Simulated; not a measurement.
The electronic bands computed for (4,0) C nanotube.

Level of theory: DFT LDA, plane waves, PAW; bands of a perfect wire at the PBE geometry. Settings: cutoff 420 eV, 1×1×15 k-mesh, Fermi-Dirac occupations, smearing width 0.05 eV.

The electronic bands at the labelled points (eV, zero at the Fermi level):

```
  point  band 29  band 30  band 31  band 32  band 33  band 34  band 35  band 36
      Γ    -1.16    -0.72    -0.71     0.64     0.64     0.94     0.94     4.54
halfway    -1.10    -1.10    -0.53    -0.51     0.30     2.46     2.46     3.62
      Z    -2.65    -2.65    -0.29    -0.28     1.88     1.88     3.49     3.53
```

Describe the result.

An even count of 64 valence electrons could fill 32 bands, but bands overlap in energy here, so the system is a metal. Of the bands kept, 2 cross the Fermi level on this path.

The run (SCF and bands, LDA, C, 16 atoms, k-mesh 1×1×15, cutoff 420 eV) took 4.6 s on 8 threads of Intel Xeon 6975P-C (Granite Rapids), shared host.

[Logs are printed without paths, hosts, clocks, repeated set-up lines and the standing remarks that a program may print on its own settings, such as how far it seeks lower states.]

[Hosts, paths, dates, database ids (printed as entryN), source tags and the programs' standing remarks are cut or masked in the printed files.]
